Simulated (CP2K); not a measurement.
Two runs for the O K edge of acetone. Run A: CP2K XAS_TDP, all-electron GAPW, PBEh(45%), aug-cc-pVDZ, TDA, no relativity. Run B differs in one setting.

First lines with a strength over 0.0015. A:

| atom | energy (eV) | states | strength, one atom |
| --- | --- | --- | --- |
| O4 (bonded to C) | 526.51 | 1 | 0.0450 |
|  | 531.98 | 1 | 0.0021 |
|  | 532.16 | 1 | 0.0020 |
|  | 533.47 | 2 | 0.0025 |
|  | 533.77 | 1 | 0.0032 |

B:

| atom | energy (eV) | states | strength, one atom |
| --- | --- | --- | --- |
| O4 (bonded to C) | 531.43 | 1 | 0.0446 |
|  | 536.90 | 1 | 0.0021 |
|  | 537.08 | 1 | 0.0020 |
|  | 538.39 | 2 | 0.0025 |
|  | 538.69 | 1 | 0.0032 |

Q: Which was it: scalar relativity switched on, the basis, the functional, GW2X switched on?

GW2X switched on. GW2X shifts an atom's lines together and keeps their spacings. Against PBEh(45%) in aug-cc-pVDZ, the leading line moves by +4.92 eV, to 531.43 eV.

Run times and hardware (CP2K, core-level spectrum, PBEh(45%), all-electron, C3H6O, 10 atoms, basis aug-cc-pVDZ): 2 runs, 11 to 39 s each, on 4 threads of Arm Neoverse V1, shared host.

[Hosts, paths, dates, database ids (printed as entryN), source tags and the programs' standing remarks are cut or masked in the printed files.]
